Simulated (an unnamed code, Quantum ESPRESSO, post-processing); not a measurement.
# Band offsets of the GaSb/InAs(110) superlattice, 5 + 5 layers, a = 6.081 Å, part 2 of 2

Aim: valence and conduction offsets of the GaSb/InAs(110) superlattice, 5 + 5 layers, a = 6.081 Å from the line-up of mean potentials.

Quantum ESPRESSO 7.5; plane-wave DFT, LDA, GBRV ultrasoft pseudopotentials; cross-check by the unnamed code with PAW datasets.

So far. Step 8 (Band structure of bulk InAs): By band count these two levels touch or overlap: there is no gap, and they are no band edges. Step 11 (SCF with pw.x of the superlattice): The run needed 32 iterations to bring the estimated error under 1e-07 Ry; the largest force on any atom, held or free, is 1.20 eV/Å.

### Step 14. Projections on atomic orbitals (continued)

Projected DOS an atom over height of the atomic layer and energy from the Fermi level. Columns are the atomic layers from the bottom up.

Values in states/eV, 22 rows by 10 columns, each cell a mean:
```
0.37 0.41 0.42 0.41 0.37 0.33 0.31 0.31 0.31 0.33
0.44 0.42 0.44 0.42 0.44 0.48 0.55 0.58 0.55 0.48
0.45 0.39 0.32 0.39 0.45 0.56 0.60 0.55 0.60 0.56
0.62 0.65 0.68 0.65 0.62 0.65 0.75 0.81 0.75 0.65
0.79 0.80 0.83 0.80 0.79 0.69 0.59 0.59 0.59 0.69
0.62 0.63 0.61 0.63 0.62 0.42 0.36 0.36 0.36 0.42
0.31 0.37 0.36 0.37 0.31 0.23 0.17 0.16 0.17 0.23
0.23 0.22 0.24 0.22 0.23 0.18 0.17 0.17 0.17 0.18
0.12 0.12 0.11 0.12 0.12 0.10 0.09 0.09 0.09 0.10
0.02 0.01 0.02 0.01 0.02 0.01 0.01 0.01 0.01 0.01
0.01 0.01 0.01 0.01 0.01 0.01 0.01 0.00 0.01 0.01
0.06 0.06 0.06 0.06 0.06 0.06 0.06 0.06 0.06 0.06
0.20 0.20 0.20 0.20 0.20 0.20 0.20 0.19 0.20 0.20
0.21 0.21 0.21 0.21 0.21 0.24 0.24 0.24 0.24 0.24
0.50 0.47 0.48 0.47 0.50 0.53 0.56 0.54 0.56 0.53
0.62 0.61 0.59 0.61 0.62 0.70 0.71 0.73 0.71 0.70
0.60 0.59 0.58 0.59 0.60 0.67 0.68 0.69 0.68 0.67
0.85 0.86 0.86 0.86 0.85 0.94 0.91 0.92 0.91 0.94
0.61 0.58 0.56 0.58 0.61 0.72 0.76 0.78 0.76 0.72
0.99 1.03 1.04 1.03 0.99 1.03 0.98 0.98 0.98 1.03
0.71 0.70 0.71 0.70 0.71 0.77 0.76 0.75 0.76 0.77
0.55 0.57 0.55 0.57 0.55 0.54 0.52 0.53 0.52 0.54
```
Columns: height of the atomic layer (Å) from 0 to 19.3; rows upwards: energy from the Fermi level (eV) from -3.00 to 3.05.

Löwdin valence electrons by atom:

```tsv
atom	Löwdin valence electrons (e)
Ga1	19.2
Sb2	14.7
Ga3	19.3
Sb4	14.7
Ga5	19.3
Sb6	14.7
Ga7	19.3
Sb8	14.7
Ga9	19.2
Sb10	14.7
In11	12.8
As12	5.2
In13	12.7
As14	5.3
In15	12.7
As16	5.3
In17	12.7
As18	5.3
In19	12.8
As20	5.2
```

The atomic orbitals miss 0.1 % of the occupied states; for empty states the projections can miss much more.

### Step 15. The line-up

Each edge is taken over its own crystal's mean potential and then placed on the mean potential of those layers in the superlattice:

```tsv
crystal	valence top − mean (eV)	conduction bottom − mean (eV)	mean in the superlattice (eV)
GaSb	4.239	4.239	3.002
InAs	-1.453	-1.453	8.511
```

Valence offset = (-1.453 + 8.511) − (4.239 + 3.002) = -0.182 eV; conduction offset = -0.182 eV.

### Step 16. The same in the unnamed code of bulk GaSb

As a check, the same structure is run in the unnamed code.

Level of this step: plane-wave DFT, LDA, unnamed-code PAW (unnamed code).

input.yaml reads:

```yaml
crystal:
  lattice:
    - [6.081, 0.0, 0.0]
    - [0.0, 4.2999163364, 0.0]
    - [0.0, 0.0, 4.2999163364]
  atoms:
    - { symbol: Ga, position: [0.0, 0.0, 0.0] }
    - { symbol: Sb, position: [0.25, 0.5, 0.0] }
    - { symbol: Ga, position: [0.5, 0.5, 0.5] }
    - { symbol: Sb, position: [0.75, 0.0, 0.5] }
kpoints:
  mp_grid: { grid: [6, 8, 8] }
hamiltonian:
  xc: lda
scf:
  occupations: { method: fermi_dirac, width: 0.02 }
  convergence: { dr2_threshold: 1.0e-08 }
output:
  eigenvalues: true
checkpoint:
  write: az.a.run
  compress: false
  write_wavefunctions: false
```

The run is started by

```console
> dft run input.yaml --threads 4 --pin off --max-ram 16384MiB --backend cpu --events-out ev --progress --plain --runs-dir out
```

Run time: 5.7 s. Hardware: 4 threads of Arm Neoverse V1, shared host; peak memory 0.46 GiB.

This step gave:

* free energy: -20086.0974 eV
* energy at zero smearing: -20086.0973 eV
* Fermi energy: 7.640 eV
* symmetry operations: 16

### Step 17. The same in the unnamed code of bulk InAs

input.yaml, the sections that differ from step 16:

```yaml
crystal:
  lattice:
    - [6.081, 0.0, 0.0]
    - [0.0, 4.2999163364, 0.0]
    - [0.0, 0.0, 4.2999163364]
  atoms:
    - { symbol: In, position: [0.0, 0.0, 0.0] }
    - { symbol: As, position: [0.25, 0.5, 0.0] }
    - { symbol: In, position: [0.5, 0.5, 0.5] }
    - { symbol: As, position: [0.75, 0.0, 0.5] }
checkpoint:
  write: az.b.run
  compress: false
  write_wavefunctions: false
# kpoints, hamiltonian, scf, output: as in step 16
```

The job ended after 5.2 s (4 threads; peak memory 0.46 GiB; 20 s of CPU time).

Numbers from this step:

| Property | Result |
| --- | --- |
| free energy | -20462.4747 eV |
| energy at zero smearing | -20462.4745 eV |
| Fermi energy | 7.327 eV |

### Step 18. Offsets by the unnamed code's align-bands

Level of this step: band offsets by dft align-bands; plane-wave DFT, LDA, unnamed-code PAW (unnamed code).

align.yaml reads:

```yaml
offset:
  left:
    bulk: { run: az.a.run }
    window: [2.149958168198, 6.449874504593]
    period: 4.299916336395
  right:
    bulk: { run: az.b.run }
    window: [12.89974900919, 17.19966534558]
    period: 4.299916336395
  interface: { run: relax.run, axis: 3 }
```

The run is started by

```console
> dft align-bands align.yaml -- --threads 4 --pin off
```

Run time: 0.04 s. Hardware: 4 threads.

The program refused the input before any cycle.

The program's message: “Error: offset.left.bulk (az.a.run): the run's report holds no band edges: run a crystal with a gap at scf.occupations.method: fixed (a smearing can hide a gap that it is not narrow beside), with an em …”

### Step 19. Self-consistent run of bulk InAs, with nosym = True

How much does a setting matter? One run is repeated with a change.

Level of this step: plane-wave DFT, LDA, GBRV ultrasoft pseudopotentials (Quantum ESPRESSO 7.5).

b.w0.in reads:

```
&control
  prefix = 'b.w0'
  outdir = './out'
  pseudo_dir = './pseudo'
  calculation = 'scf'
  tprnfor = .true.
/
&system
  ibrav = 0
  nat = 4
  ntyp = 2
  ecutwfc = 40
  ecutrho = 200
  occupations = 'smearing'
  smearing = 'fd'
  degauss = 0.002
  nosym = .true.
/
&electrons
  conv_thr = 1e-07
  mixing_beta = 0.5
  electron_maxstep = 120
/
ATOMIC_SPECIES
  In  114.8180  in_lda_v1.4.uspp.F.UPF
  As  74.9216  as_lda_v1.uspp.F.UPF
CELL_PARAMETERS angstrom
  6.08100000000000 0.00000000000000 0.00000000000000
  0.00000000000000 4.29991633639540 0.00000000000000
  0.00000000000000 0.00000000000000 4.29991633639540
ATOMIC_POSITIONS crystal
  In  0.000000000000 0.000000000000 0.000000000000
  As  0.250000000000 0.500000000000 0.000000000000
  In  0.500000000000 0.500000000000 0.500000000000
  As  0.750000000000 0.000000000000 0.500000000000
K_POINTS automatic
  6 8 8 0 0 0
```

The run is started by

```console
> OMP_NUM_THREADS=1 mpirun -n 4 pw.x -nk 4 -in b.w0.in > b.w0.out
```

Beside the run it was changed from:

```tsv
quantity	this run	unchanged run	difference
free energy (eV)	-4706.118	-4706.118	-1.4e-7
SCF iterations	8	8
```

The free energy moves by -3.4e-05 meV an atom.

### Step 20. Summary of results

```yaml
valence_top_of_inas_less_that_of_gasb: -0.18 eV
conduction_bottom_of_inas_less_that_of_gasb: -0.18 eV
gap_of_bulk_gasb_along_the_path: 0.00 eV
gap_of_bulk_inas_along_the_path: 0.00 eV
```

In words: The valence top of InAs lies 0.18 eV below that of GaSb, and its conduction bottom 0.18 eV below (LDA, GBRV ultrasoft). At this level the alignment is of the broken-gap type. The atoms are held on ideal sites, so the interface is not relaxed. The thickness of the layers was not varied. A bulk side has almost no gap at this level, so its conduction offset means little. Both crystals are held cubic at a = 6.081 Å, a typed value between or near their lattice constants, which no run here tested; a real film grown on one of them would be clamped in the plane and relax along the normal. Semilocal gaps are too small and can put the valleys in the wrong order, which spoils the conduction offset more than the valence offset. Spin-orbit coupling is left out; depending on the atoms that carry the levels of interest, it can split and shift them by tens to hundreds of meV.

[Logs are printed without paths, hosts, clocks, repeated set-up lines and the standing remarks that a program may print on its own settings, such as how far it seeks lower states.]

[Hosts, paths, dates, database ids (printed as entryN), source tags and the programs' standing remarks are cut or masked in the printed files.]

[Maps of the electrostatic potential energy from the unnamed code leave out the sawtooth potential of an applied field or a dipole correction, so their vacuum need not be flat; planar profiles and work functions include it.]
